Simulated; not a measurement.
**SnO2 (1T monolayer): converging the G0W0 gap**

How do accuracy and time trade against each other in G0W0 on SnO2 (1T monolayer)?

Method: G0W0 on PBEsol, plane waves, PAW; PAW set soft_1.

Report form: the programs' logs are mostly left out.

## 1. Set-up

The cell holds 3 atoms: 1 Sn and 2 O. Cell: a = 3.191 Å, b = 3.191 Å, c = 27.200 Å, α = 90.0°, β = 90.0°, γ = 120.0°. Vacuum lies along c.

The structure was relaxed with PBEsol. The runs that relaxed it are not among those shown. The Coulomb interaction is cut off across the vacuum.

## 2. 76 empty bands, screening to 27 eV

G0W0 replaces the xc potential by the self-energy, built once from these orbitals. Only a window of levels is corrected, while the sums run over the empty bands that the input names. This step takes PAW set soft_1 files.

input.yaml

```yaml
crystal:
  lattice:
    - [3.1913106965, 0.0, 0.0]
    - [-1.5956553482, 2.7637561345, 0.0]
    - [0.0, 0.0, 27.2]
  atoms:
    - { symbol: Sn, position: [0.0, 0.0, 0.5] }
    - { symbol: O, position: [0.3333333333, 0.6666666667, 0.5369635201] }
    - { symbol: O, position: [0.6666666667, 0.3333333333, 0.4630364799] }
  periodic: [true, true, false]
kpoints:
  mp_grid: { grid: [6, 6, 1] }
hamiltonian:
  xc: pbesol
  pseudopotentials: { kind: paw, paw: { folder: soft_1 }, xc_functional: pbe }
scf:
  occupations: { method: fixed }
gw:
  n_empty_bands: 76
  ecut_chi: 27.0
  qp_bands: [v2, c2]
  qp_kpoints: band_edges
  screening: { model: contour_deformation }
```

The run is started by

```sh
$ dft run input.yaml --threads 4 --pin off --max-ram 17510MiB --backend cpu --events-out ev --progress --plain --runs-dir out
```

The job ended after 9.2 s (4 threads of Arm Neoverse V1, shared host; peak memory 0.57 GiB).

Numbers from this step:

| Quantity | Value |
| --- | --- |
| bands summed | 89 |
| plane waves in the screening matrix | 89 |
| q-points in the mesh | 36 |
| G0W0 gap on the mesh | 5.681 eV |
| k of the valence top | 0.1667, 0.3333, 0 |
| k of the conduction bottom | 0, 0, 0 |
| starting gap on the mesh | 2.820 eV |
| Z at the valence top | 0.7683 |
| Z at the conduction bottom | 0.8335 |
| least direct G0W0 gap on the computed points | 6.128 eV |

The gap on the mesh goes from 2.82 eV to 5.68 eV, a correction of +2.86 eV. Between the two edge states, bare exchange in place of the xc potential would open the gap by 9.38 eV, and correlation takes back 6.52 eV.

## 3. 216 empty bands, screening to 54 eV

Bands and screening cutoff are moved together, since each hides the error of the other.

input.yaml: that of step 2 with these lines changed.

```diff
@@ -18,4 +18,4 @@
 gw:
-  n_empty_bands: 76
-  ecut_chi: 27.0
+  n_empty_bands: 216
+  ecut_chi: 54.0
   qp_bands: [v2, c2]
```

The job ended after 30 s (4 threads; peak memory 1.1 GiB; 1.9 min of CPU time).

This step gave:

- bands summed: 229
- plane waves in the screening matrix: 183
- q-points in the mesh: 36
- G0W0 gap on the mesh: 5.232 eV
- k of the valence top: 0.1667, 0.3333, 0
- k of the conduction bottom: 0, 0, 0
- starting gap on the mesh: 2.820 eV
- Z at the valence top: 0.7521
- Z at the conduction bottom: 0.8250
- least direct G0W0 gap on the computed points: 5.758 eV

Against the run with 6×6×1 mesh, 76 empty bands, screening to 27 eV, PAW set soft_1 files, the gap moves by −0.45 eV.

## 4. 465 empty bands, screening to 90 eV

input.yaml: that of step 3 with these lines changed.

```diff
@@ -17,5 +17,6 @@
   occupations: { method: fixed }
+  convergence: { dr2_threshold: 1.0e-10 }
 gw:
-  n_empty_bands: 216
-  ecut_chi: 54.0
+  n_empty_bands: 465
+  ecut_chi: 90.0
   qp_bands: [v2, c2]
```

Elapsed: 2.3 min, on 4 threads; peak memory 2.3 GiB.

Numbers from this step:

```
bands summed                                 : 478
plane waves in the screening matrix          : 505
G0W0 gap on the mesh                         : 5.229 eV
k of the valence top                         : 0.1667, 0.3333, 0
k of the conduction bottom                   : 0, 0, 0
starting gap on the mesh                     : 2.820 eV
least direct G0W0 gap on the computed points : 5.810 eV
```

Against the run with 6×6×1 mesh, 216 empty bands, screening to 54 eV, PAW set soft_1 files, the gap moves by −0.003 eV.

## 5. 854 empty bands, screening to 135 eV

input.yaml: that of step 4 with these lines changed.

```diff
@@ -17,6 +17,5 @@
   occupations: { method: fixed }
-  convergence: { dr2_threshold: 1.0e-10 }
 gw:
-  n_empty_bands: 465
-  ecut_chi: 90.0
+  n_empty_bands: 854
+  ecut_chi: 135.0
   qp_bands: [v2, c2]
```

Run time: 9.9 min. Hardware: 4 threads; peak memory 5.2 GiB.

This step gave:

* bands summed: 867
* plane waves in the screening matrix: 765
* G0W0 gap on the mesh: 5.290 eV
* k of the valence top: 0.1667, 0.3333, 0
* k of the conduction bottom: 0, 0, 0
* starting gap on the mesh: 2.820 eV
* least direct G0W0 gap on the computed points: 5.857 eV

Against the run with 6×6×1 mesh, 465 empty bands, screening to 90 eV, PAW set soft_1 files, the gap moves by +0.06 eV.

## 6. Changing the k mesh: 3×3×1 mesh, 216 empty bands, screening to 54 eV, PAW set soft_1 files

A second mesh at equal bands and cutoff isolates the sampling error. Bands and cutoff differ from the step before, so it is read against an earlier run that matches them.

input.yaml: that of step 5 with these lines changed.

```diff
@@ -11,3 +11,3 @@
 kpoints:
-  mp_grid: { grid: [6, 6, 1] }
+  mp_grid: { grid: [3, 3, 1] }
 hamiltonian:
@@ -18,4 +18,4 @@
 gw:
-  n_empty_bands: 854
-  ecut_chi: 135.0
+  n_empty_bands: 216
+  ecut_chi: 54.0
   qp_bands: [v2, c2]
```

Wall time 7.4 s (4 threads); peak memory 0.85 GiB; 27 s of CPU time.

Numbers from this step:

```
bands summed                                 : 229
plane waves in the screening matrix          : 183
G0W0 gap on the mesh                         : 5.060 eV
k of the valence top                         : 0.3333, 0.3333, 0
k of the conduction bottom                   : 0, 0, 0
starting gap on the mesh                     : 2.916 eV
least direct G0W0 gap on the computed points : 5.513 eV
```

Against the run with 6×6×1 mesh, 216 empty bands, screening to 54 eV, PAW set soft_1 files, the gap moves by −0.17 eV, while the start moved by +0.10 eV. A band edge is found at another k point on this mesh.

## 7. Changing the k mesh: 9×9×1 mesh, 216 empty bands, screening to 54 eV, PAW set soft_1 files

input.yaml: that of step 6 with these lines changed.

```diff
@@ -11,3 +11,3 @@
 kpoints:
-  mp_grid: { grid: [3, 3, 1] }
+  mp_grid: { grid: [9, 9, 1] }
 hamiltonian:
```

It took 1.8 min on 4 threads; peak memory 1.1 GiB; 6.8 min of CPU time.

This step gave:

```yaml
bands_summed: 229
plane_waves_in_the_screening_matrix: 183
g0w0_gap_on_the_mesh: 5.215 eV
k_of_the_valence_top: 0.2222, 0.2222, 0
k_of_the_conduction_bottom: 0, 0, 0
starting_gap_on_the_mesh: 2.803 eV
least_direct_g0w0_gap_on_the_computed_points: 5.756 eV
```

Against the run with 3×3×1 mesh, 216 empty bands, screening to 54 eV, PAW set soft_1 files, the gap moves by +0.16 eV, while the start moved by −0.11 eV. A band edge is found at another k point on this mesh.

## 8. Side by side

Times are wall times on 4 threads of Arm Neoverse V1, shared host, good to a factor of about two.

```csv
mesh,files,frequency,bands summed,cutoff (eV),start (eV),G0W0 (eV),time,host memory (GiB)
6×6×1,PAW set soft_1,contour deformation,89,27,2.820,5.681,9.2 s,0.57
6×6×1,PAW set soft_1,contour deformation,229,54,2.820,5.232,30 s,1.1
6×6×1,PAW set soft_1,contour deformation,478,90,2.820,5.229,2.3 min,2.3
6×6×1,PAW set soft_1,contour deformation,867,135,2.820,5.290,9.9 min,5.2
3×3×1,PAW set soft_1,contour deformation,229,54,2.916,5.060,7.4 s,0.85
9×9×1,PAW set soft_1,contour deformation,229,54,2.803,5.215,1.8 min,1.1
```

The parts of the quasiparticle energy at the two band edges (eV; QP = start + Σx + Σc − Vxc):

```csv
run,edge,start,Σx,Σc,Vxc,Z,QP
89 bands,valence top,-8.42,-26.31,4.44,-20.60,0.77,-9.69
89 bands,conduction bottom,-5.60,-13.38,-2.08,-17.05,0.83,-4.01
229 bands,valence top,-8.42,-26.31,4.72,-20.60,0.75,-9.42
229 bands,conduction bottom,-5.60,-13.38,-2.25,-17.05,0.82,-4.18
478 bands,valence top,-8.42,-26.31,4.59,-20.60,0.75,-9.54
478 bands,conduction bottom,-5.60,-13.38,-2.38,-17.05,0.82,-4.32
867 bands,valence top,-8.42,-26.31,4.42,-20.60,0.74,-9.71
867 bands,conduction bottom,-5.60,-13.38,-2.49,-17.05,0.82,-4.42
```

## 9. Results

```json
{"89 bands, 27 eV": "5.681 eV", "229 bands, 54 eV": "5.232 eV", "478 bands, 90 eV": "5.229 eV", "867 bands, 135 eV": "5.290 eV", "mesh and start": "6×6×1, PBEsol"}
```

What this shows: From 89 to 867 bands the gap moves by −0.39 eV while the time grows 65-fold. Σc changes by −0.02 eV at the valence top and −0.42 eV at the conduction bottom, so the conduction edge carries most of the change. The gap turns back along the series, so no limit is drawn from it. On the 3×3×1 mesh in place of 6×6×1 the gap differs by −0.17 eV, of which +0.10 eV is already in the start. On the 9×9×1 mesh in place of 6×6×1 the gap differs by −0.02 eV, of which −0.02 eV is already in the start. The mesh in the plane is coarse for a sheet; gap and any exciton binding can still move on denser ones. The many-body steps are scalar-relativistic: spin-orbit coupling is not in them.

[Paths, hosts, dates, memory and timing lines, banners, echoed tables and standing remarks are left out of the program output.]

[Logs are printed without paths, hosts, clocks, repeated set-up lines and the standing remarks that a program may print on its own settings, such as how far it seeks lower states.]

[Runs of the session that timed out or met a known fault of the program may be left out.]

[Cells called generated may have been cut or substituted from an entry of the Crystallography Open Database or the Materials Project.]

[Hosts, paths, dates, database ids (printed as entryN), source tags and the programs' standing remarks are cut or masked in the printed files.]
